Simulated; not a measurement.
## TlBi (model cell, started as wurtzite): a soft mode frozen in

Wanted: the energy along a soft mode of TlBi (model cell, started as wurtzite) and the structure at the end.

Program: an electronic-structure code. Level of theory: DFT PBEsol, scalar-relativistic, plane waves, PAW. Results are calculated unless marked as measured.

The structure was built from a prototype and need not be the compound's stable phase.

**1. Starting point**

It takes space group P6_3mc (No. 186, hexagonal). Conventional cell: a = 4.844 Å, b = 4.844 Å, c = 7.922 Å, α = 90.00°, β = 90.00°, γ = 120.00°. Tl has 4 Bi at 2.96 to 2.98 Å nearest. Bi has 4 Tl at 2.96 to 2.98 Å nearest. Farther neighbours are not listed.

**2. Phonons on a q mesh**

The cell comes from relaxations at this level that are not shown. The mesh has a single point along some directions, so zone-edge points there are not solved. Linear response on a 2×2×1 q mesh gives force constants as far as a supercell of that size would.

Input file input.yaml:

```yaml
crystal:
  lattice:
    - [4.8438373941, 0.0, 0.0]
    - [-2.4219186971, 4.1948862351, 0.0]
    - [0.0, 0.0, 7.9220757122]
  atoms:
    - { symbol: Tl, position: [0.3333333333, 0.6666666667, -0.0007403796] }
    - { symbol: Tl, position: [0.6666666667, 0.3333333333, 0.4992596204] }
    - { symbol: Bi, position: [0.3333333333, 0.6666666667, 0.3757403796] }
    - { symbol: Bi, position: [0.6666666667, 0.3333333333, 0.8757403796] }
kpoints:
  mp_grid: { grid: [12, 12, 6] }
hamiltonian:
  xc: pbesol
scf:
  occupations: { method: methfessel_paxton, width: 0.2 }
output:
  eigenvalues: true
phonons:
  method: dfpt
  qmesh: [2, 2, 1]
  temperatures: { t_max: 1000, t_step: 50 }
  qpath:
    path:
      - [[0.0, 0.0, 0.0], [0.5, 0.0, 0.0], [0.33333333, 0.33333333, 0.0], [0.0, 0.0, 0.0], [0.0, 0.0, 0.5], [0.5, 0.0, 0.5], [0.33333333, 0.33333333, 0.5], [0.0, 0.0, 0.5]]
      - [[0.5, 0.0, 0.5], [0.5, 0.0, 0.0]]
      - [[0.33333333, 0.33333333, 0.5], [0.33333333, 0.33333333, 0.0]]
    npoints: 10
```

Run with:

```bash
$ dft run input.yaml --threads 4 --pin off --max-ram 7168MiB --backend cpu --events-out ev --progress --plain --runs-dir out
```

Numbers of over 12 decimals in the logs are rounded to 6 here.

The program printed:

```text
Engine: dft, aarch64-unknown-linux-gnu
Pseudopotentials: kind: paw
Pseudopotential: Tl, paw, valence charge 13, recommended cutoff 420 eV (normal), Tl.paw
Pseudopotential: Bi, paw, valence charge 15, recommended cutoff 420 eV (normal), Bi.paw
Functional definition: PBEsol
  exchange = pbesol_x
  correlation = pbesol_c
Crystal: 4 atoms, lattice volume = 160.971 Å³
Basis set: ecut = 420 eV, 3141 PW (Γ), exchange–correlation on 72×72×108 points (8 copies of the dense FFT grid, shifted against one another)
Bands: 34, of which v1, the nominal top of the filled ones, is band 28 counted from 1 (27 counted from 0)
Symmetry: 12 space group operations
k-points: 76 of 864 (time reversal used)
Non-local potential: Tl, projectors of the file, l = 0: 2, l = 1: 2, l = 2: 2, l = 3: 1
Non-local potential: Bi, projectors of the file, l = 0: 2, l = 1: 2, l = 2: 2, l = 3: 2
PAW form: soft (Blöchl's): semilocal exchange-correlation on the pseudo side does not see the compensation charge
PAW frozen core: Tl, regenerated for the run's functional, and the local potential with it (the file was generated under x = pbe(κ = 0.804, μ = 0.219515), c = pbe(β = 0.066725))
PAW frozen core: Bi, regenerated for the run's functional, and the local potential with it (the file was generated under x = pbe(κ = 0.804, μ = 0.219515), c = pbe(β = 0.066725))
PAW one-centre angular grid: Tl, 590 points (default); XC on 64 Gauss nodes
PAW one-centre angular grid: Bi, 590 points (default); XC on 64 Gauss nodes
Initial density: superposition of atomic densities (neutral atoms: chi_scale 0, normalization atom), corrected by the library's trained network
Initial wavefunctions: pseudopotential atomic-orbital guess
Functional: x = pbesol(κ = 0.804, μ = 0.123457), c = pbesol(β = 0.046)
SCF iter   1: F=—  HF=-47074.325054 eV  |F-HF|=—  |Δ(HF+E_count)|=         —  Δρ=2.19e-3  dr2=1.34e-2  ethr=1.77e-3  ⟨swp⟩=6.0  Hψ=11520  notcnv=0
preconditioner: auto → LDOS  [metal: Δε(μ)=0.013 eV  Ē_g=16.329 eV  σ=0.200 eV  W_gap=0.05  n_scr=34 (ndim 8)  ℏωp=21.9 eV  f_vac=0.128  D(μ)=0.71/eV (n_scr^D=2)  β→1.0]
SCF iter   2: F=—  HF=-47074.323230 eV  |F-HF|=—  |Δ(HF+E_count)|=   1.82e-3  S|Δr|=    0.00e0  Δρ=2.09e-3  dr2=8.30e-3  ethr=2.39e-5  ⟨swp⟩=2.0  Hψ=5327  notcnv=0
SCF iter   3: F=—  HF=-47074.319556 eV  |F-HF|=—  |Δ(HF+E_count)|=   3.67e-3  S|Δr|=    0.00e0  Δρ=1.97e-4  dr2=9.94e-5  ethr=1.48e-5  ⟨swp⟩=2.0  Hψ=4520  notcnv=0
SCF iter   4: F=—  HF=-47074.319551 eV  |F-HF|=—  |Δ(HF+E_count)|=   4.17e-6  S|Δr|=    0.00e0  Δρ=5.24e-5  dr2=6.29e-6  ethr=1.77e-7  ⟨swp⟩=2.0  Hψ=3955  notcnv=0
SCF iter   5: F=—  HF=-47074.319552 eV  |F-HF|=—  |Δ(HF+E_count)|=   4.88e-7  S|Δr|=    0.00e0  Δρ=1.20e-5  dr2=2.67e-7  ethr=1.12e-8  ⟨swp⟩=2.0  Hψ=4684  notcnv=0
SCF iter   6: F=—  HF=-47074.319550 eV  |F-HF|=—  |Δ(HF+E_count)|=   1.41e-6  S|Δr|=    0.00e0  Δρ=2.76e-6  dr2=1.40e-8  ethr=4.77e-10  ⟨swp⟩=2.0  Hψ=3941  notcnv=0
SCF iter   7: F=—  HF=-47074.319550 eV  |F-HF|=—  |Δ(HF+E_count)|=   1.92e-9  S|Δr|=    0.00e0  Δρ=6.28e-7  dr2=5.26e-10  ethr=2.50e-11  ⟨swp⟩=2.0  Hψ=4687  notcnv=0
SCF iter   8: F=—  HF=-47074.319550 eV  |F-HF|=—  |Δ(HF+E_count)|=  1.89e-10  S|Δr|=    0.00e0  Δρ=1.09e-7  dr2=1.45e-11  ethr=1.00e-12  ⟨swp⟩=2.0  Hψ=4708  notcnv=0
SCF iter   9: F=-47074.319550 eV  HF=-47074.319550 eV  |F-HF|=2.91e-11  |Δ(HF+E_count)|=  2.91e-11  S|Δr|=    0.00e0  Δρ=3.87e-8  dr2=2.68e-12  ethr=1.00e-12  ⟨swp⟩=8.2  Hψ=12736  notcnv=0
SCF 1 converged in 9 iterations: F = -47074.319550 eV  dr2 = 2.68e-12
  greatest PAW one-centre occupation: 0.987 electrons in one spin orbital (limit 2), on the Bi atom at site 2 (counted from 0), in its partial waves of l = 2
phonons: the bands overlap, so this run is a metal and interpolates without the dipole-dipole term. If the crystal is really an insulator or semiconductor, its LO-TO splitting is missing
NSCF: frozen V_eff on 76 k-points
NSCF: frozen V_eff on 242 k-points
DFPT response loops at q = (0, 0, 0) (fractional): preconditioner auto → Kerker (q_TF=auto, 2.288 Å⁻¹) (partly filled bands, converged f_vac=0.118); β = 1.00, the filter's whole step (`scf.mixing.beta` (0.50) is not read by the response loops under this deck's `scf.mixing.preconditioner`; to damp them name `kerker` or `kerker_dos`, under which they read `scf.mixing.beta`, and type it under 1.00, their step now; both keys bind the ground state too); Broyden in place of MSR1
NSCF: frozen V_eff on 484 k-points
DFPT response loops at q = (0, -0.5, 0) (fractional): mixed as the last ones told, above
SCF converged after 9 iterations
Stability not checked: this state was not tested for a lower state beside it, because cold or Methfessel-Paxton smearing, or corrected tetrahedra, fill the levels in a way that the test cannot read (fill_not_monotonic; see scf.lower_state_search)
Free energy (F): -47074.319550 eV
Harris-Foulkes:  -47074.319550 eV  (|F-HF|=2.91e-11)
Internal energy: -47074.321264 eV  (E = F + TS)
E sigma→0 (E₀):  -47074.319979 eV
Entropy (-TS):   0.001713 eV (0.428 meV/atom)
Fermi energy:    6.919309 eV
--- Per-component energies (eV) ---
  E_band       = -374.727761
  E_kinetic    = 1276.326815
  E_local      = -5989.806301  (includes V_loc(G=0)·N_el)
  E_nonlocal   = 1760.165410
  E_hartree    = 2138.680027
  E_xc         = -753.965727
  E_vxc        = -568.027570  (∫ρ·V_xc dr)
  E_paw        = -41060.130208  (= ΣΔE_a)
  E_vpaw       = -1130.745301  (= ΣTr[D̂ρ^β])
  E_aug_tail   = -0.000875  (compensation charges beyond the density's cutoff)
  E_ewald      = -4445.846439
  E_core_change = 0.256035  (= ΣΔE_core)
  E_smearing   = 0.001713  (= −TS)
  E_closure    = -0.000000  (closes the sum)
  Σ components = -47074.319550   (vs F -47074.319550, Δ=0.00e0)
--- Band table (eV; the first three rows and the last of 76) ---
  k-point 0: bands = [... 24 lower, 6.0327, 6.0607, 6.0607, 7.0455, 7.1024, 7.1024, 9.7705, 9.7705, ... 2 higher]
  k-point 1: bands = [... 24 lower, 6.1108, 6.1151, 6.1151, 7.0075, 7.0075, 7.1035, 9.8621, 9.8701, ... 2 higher]
  k-point 2: bands = [... 24 lower, 6.2711, 6.2711, 6.3383, 6.7763, 6.7763, 7.0120, 10.0576, 10.1264, ... 2 higher]
  k-point 75: bands = [... 24 lower, 4.2612, 4.2612, 5.6893, 5.6893, 7.7408, 7.7408, 11.0306, 11.0306, ... 2 higher]
--- Phonons (Γ-DFPT): 4 representative perturbations + reference (Σ response iterations 12) ---
  ASR residual: 4.845e-5 → 0.000e0 eV/Å²; symmetrization residual: 5.737e-5 eV/Å²
  ASR residual per site (eV/Å²): 4.64e-5 4.64e-5 4.84e-5 4.84e-5
  Γ frequencies (cm⁻¹): 0.00 0.00 0.00 4.65 4.65 76.59 101.13 106.36 108.78 108.78 111.00 111.00
--- Phonons (arbitrary-q DFPT): 2 irreducible q on the 2×2×1 mesh ---
  q = [0.0000, 0.0000, 0.0000] (star 1, of the zone-centre solve; hermiticity 2.14e-5, symmetrization 1.07e-10): -0.00 -0.00 0.00 4.65 4.65 76.59 101.13 106.36 108.78 108.78 111.00 111.00
  q = [0.0000, -0.5000, 0.0000] (star 3, 6 solved perturbations on 242 of 864 k-point pairs; hermiticity 2.45e-5, symmetrization 1.49e-10): -18.59 -14.03 11.63 23.05 66.16 81.52 90.65 99.46 111.66 112.09 112.54 113.61
  sum rule: each row above includes the acoustic sum rule's correction from the zone centre's row sums; it moved no ω² by more than (0.25 cm⁻¹)²
  mesh force constants: q→R imaginary residual 1.81e-17; ASR residual 4.845e-5 → 0.000e0 eV/Å²; symmetrization residual 7.105e-15 eV/Å²
  interpolated dispersion: 93 rows × 12 modes
  density of states and harmonic sums: on the 16×16×8 q-mesh, interpolated from the force constants of a 2×2×1 supercell (no non-analytic term)
  largest difference from the sums on the solved wave vectors: F 4.03e-1 eV, S 5.14e-4 and C_V 1.12e-4 eV/K
  zero-point energy: 0.050887 eV/cell   skipped modes (ω ≤ 0): 144, of them read as no rigid motion or as one in doubt: 141 (9.551e-1 modes/cell left out, lowest -18.59 cm⁻¹)   left out of the sums: 7.97e-2 of the cell's modes: C_V's classical limit lies that fraction below 3 k_B per atom; for a crystal, a wire or a layer, F and S can be off by more, and a phonons.interpolated_qmesh denser along its periods is the remedy for the sampling
```

Run time: 4.6 min. Hardware: 4 threads of Arm Neoverse V2, shared host; peak memory 3.3 GiB.

Reading the cycles: dr2 is the Hartree energy of the density residual (eV), the measure of convergence; HF is the Harris–Foulkes estimate of the energy, which meets the free energy F at convergence.

This step gave:

```yaml
volume_per_atom: 40.24 Å³
gap_on_the_k_mesh: 0 eV
sum_rule_residual_before_enforcement: 4.84e-5 eV/Å²
point_group: 6mm
highest_optical_mode_at_the_zone_centre_no_lo_to_term: 111 cm⁻¹
lowest_optical_zone_centre_mode: 4.65 cm⁻¹
lowest_mode_on_the_q_mesh_acoustic_modes_at_gamma_apart: -18.59 cm⁻¹
highest_frequency_at_a_solved_wavevector_no_lo_to_term_at_gamma: 113.6 cm⁻¹
```

Frequencies (cm⁻¹) solved at each irreducible wavevector; negative means imaginary. Frequencies by wavevector, by row:

```
q in reciprocal lattice units  star  mode 1  mode 2  mode 3  mode 4  mode 10  mode 11  mode 12
                        0 0 0     1       0       0       0     4.7    108.8      111      111
                     0 -0.5 0     3   -18.6     -14    11.6    23.1    112.1    112.5    113.6
```

Symmetry leaves 2 wavevectors to solve. The lowest mode among them, the acoustic zeros apart, lies at q = (0, -0.5, 0) and is imaginary, 18.6i cm⁻¹, so the energy falls along it.

**3. The mode frozen in, largest atomic shift 0 Å**

The mode followed lies at q = (0, -0.5, 0) with frequency 18.6i cm⁻¹, the softest among the wavevectors solved. At small amplitude the distorted cell has space group no. 26 by a symmetry search on the positions. The undistorted cell that holds it gives the zero of energy on the same k mesh.

System of this step: TlBi (model cell, started as wurtzite). Symmetry: P6_3mc, No. 186, hexagonal system. Conventional cell: a = 4.844 Å, b = 4.844 Å, c = 7.922 Å, α = 90.00°, β = 90.00°, γ = 120.00°. Tl has 4 Bi at 2.96 to 2.98 Å nearest. Nearest to Bi lie 4 Tl at 2.96 to 2.98 Å. Farther neighbours are not listed.

Input file input.yaml:

```yaml
crystal:
  lattice:
    - [-4.8438373941, 0.0, 0.0]
    - [0.0, 0.0, -7.9220757122]
    - [0.0, -8.3897724702, 0.0]
  atoms:
    - { symbol: Tl, position: [0.5, 0.0007403796, 0.1666666667] }
    - { symbol: Tl, position: [1.0, 0.0007403796, 0.6666666667] }
    - { symbol: Tl, position: [1.0, 0.5007403796, 0.3333333333] }
    - { symbol: Tl, position: [0.5, 0.5007403796, 0.8333333333] }
    - { symbol: Bi, position: [0.5, 0.6242596204, 0.1666666667] }
    - { symbol: Bi, position: [1.0, 0.6242596204, 0.6666666667] }
    - { symbol: Bi, position: [1.0, 0.1242596204, 0.3333333333] }
    - { symbol: Bi, position: [0.5, 0.1242596204, 0.8333333333] }
kpoints:
  mp_grid: { grid: [8, 6, 4] }
hamiltonian:
  xc: pbesol
scf:
  occupations: { method: methfessel_paxton, width: 0.2 }
output:
  forces: true
  stress: true
  eigenvalues: true
```

The program printed:

```text
[...]
Crystal: 8 atoms, lattice volume = 321.943 Å³
Basis set: ecut = 420 eV, 6267 PW (Γ), exchange–correlation on 72×108×120 points (8 copies of the dense FFT grid, shifted against one another)
Bands: 68, of which v1, the nominal top of the filled ones, is band 56 counted from 1 (55 counted from 0)
Symmetry: 8 space group operations
[...]
k-point 0: bands = [... 52 lower, 6.0609, 6.0610, 6.0702, 7.0456, 7.1026, 7.1027, 7.5294, 7.6573, ... 8 higher]
  k-point 1: bands = [... 52 lower, 5.8312, 6.1933, 6.8362, 6.9166, 7.1736, 7.3366, 7.5084, 7.7314, ... 8 higher]
  k-point 2: bands = [... 52 lower, 6.2754, 6.2754, 6.5233, 6.5233, 7.4261, 7.4261, 7.7947, 7.7947, ... 8 higher]
  k-point 59: bands = [... 52 lower, 5.4093, 5.4093, 5.4093, 5.4093, 7.2286, 7.2286, 7.2286, 7.2286, ... 8 higher]
[key lines of the parts left out:]
SCF converged after 6 iterations
Free energy (F): -94148.644930 eV
Fermi energy:    6.917700 eV
P = ⅓ Tr σ = -0.0042 GPa (-0.042 kbar)
```

The job ended after 21 s (4 threads; peak memory 1.3 GiB).

This step gave:

| Item | Value |
| --- | --- |
| pressure | -0.004245 GPa |
| energy from the undistorted cell | 0 meV/atom |

The run ends at a pressure of 0.00 GPa, with forces up to 0.0021 eV/Å.

**4. The mode frozen in, largest atomic shift 0.32 Å**

The atoms are moved along the unstable eigenvector, the largest shift by 0.32 Å, with the cell fixed.

input.yaml, the sections that differ from step 3:

```yaml
crystal:
  lattice:
    - [-4.8438373941, 0.0, 0.0]
    - [0.0, 0.0, -7.9220757122]
    - [0.0, -8.3897724702, 0.0]
  atoms:
    - { symbol: Tl, position: [0.5, 0.0337024677, 0.1446201698] }
    - { symbol: Tl, position: [1.0, -0.0322217085, 0.6887131636] }
    - { symbol: Tl, position: [1.0, 0.4677782915, 0.3112868364] }
    - { symbol: Tl, position: [0.5, 0.5337024677, 0.8553798302] }
    - { symbol: Bi, position: [0.5, 0.6497278433, 0.18369469] }
    - { symbol: Bi, position: [1.0, 0.5987913975, 0.6496386433] }
    - { symbol: Bi, position: [1.0, 0.0987913975, 0.3503613567] }
    - { symbol: Bi, position: [0.5, 0.1497278433, 0.81630531] }
# kpoints, hamiltonian, scf, output: as in step 3
```

The program printed:

```text
[...]
Crystal: 8 atoms, lattice volume = 321.943 Å³
Basis set: ecut = 420 eV, 6267 PW (Γ), exchange–correlation on 72×108×120 points (8 copies of the dense FFT grid, shifted against one another)
Bands: 68, of which v1, the nominal top of the filled ones, is band 56 counted from 1 (55 counted from 0)
Symmetry: 4 space group operations
[...]
k-point 0: bands = [... 52 lower, 6.0422, 6.1713, 6.2126, 6.9202, 6.9223, 7.2576, 7.5663, 7.6066, ... 8 higher]
  k-point 1: bands = [... 52 lower, 5.9349, 6.3326, 6.6299, 6.9116, 7.0701, 7.3686, 7.7372, 7.7880, ... 8 higher]
  k-point 2: bands = [... 52 lower, 6.0712, 6.1770, 6.6446, 6.6931, 6.9814, 7.5675, 8.0124, 8.1816, ... 8 higher]
  k-point 59: bands = [... 52 lower, 5.4497, 5.4497, 5.5318, 5.5318, 7.1953, 7.1953, 7.2105, 7.2105, ... 8 higher]
[key lines of the parts left out:]
SCF converged after 7 iterations
Free energy (F): -94148.678306 eV
Fermi energy:    6.884823 eV
P = ⅓ Tr σ = -0.4580 GPa (-4.580 kbar)
```

The job ended after 24 s (4 threads; peak memory 1.3 GiB; 93 s of CPU time).

This step gave:

- pressure: -0.4580 GPa
- energy from the undistorted cell: -4.025 meV/atom

The energy, extrapolated to zero smearing, is -4.03 meV/atom against the undistorted cell.

The run ends at a pressure of -0.46 GPa, with forces up to 0.32 eV/Å.

**5. Energy along the mode, all amplitudes (two of the runs are shown above)**

An imaginary frequency means negative curvature, so the energy should fall and then rise again as anharmonic terms take over.

Numbers from this step:

```yaml
depth_at_the_lowest_point_sampled: 4.025 meV/atom
largest_atomic_shift_at_that_point: 0.32 Å
```

Table of energy from the parent by largest atomic shift:

```
largest atomic shift (Å)  energy from the parent (meV/atom)
                   0.000                                  0
                   0.040                             -0.154
                   0.080                             -0.596
                   0.140                              -1.67
                   0.220                              -3.35
                   0.320                              -4.03
                   0.450                               2.41
                   0.600                               26.8
```

Displacement at unit largest shift by atom:

```
atom  x (Å)   y (Å)   z (Å)   size
 Tl1  0.000   0.578  -0.816  1.000
 Tl2  0.000  -0.578   0.816  1.000
 Tl3  0.000   0.578   0.816  1.000
 Tl4  0.000  -0.578  -0.816  1.000
 Bi5  0.000  -0.446  -0.631  0.773
 Bi6  0.000   0.446   0.631  0.773
 Bi7  0.000  -0.446   0.631  0.773
 Bi8  0.000   0.446  -0.631  0.773
```

The lowest of the steps tried is at 0.32 Å, 4.03 meV/atom below the parent; the bottom of the well need not coincide with a step.

[end of part 1 of 3]

[Logs are printed without paths, hosts, clocks, repeated set-up lines and the standing remarks that a program may print on its own settings, such as how far it seeks lower states.]

[Hosts, paths, dates, database ids (printed as entryN), source tags and the programs' standing remarks are cut or masked in the printed files.]
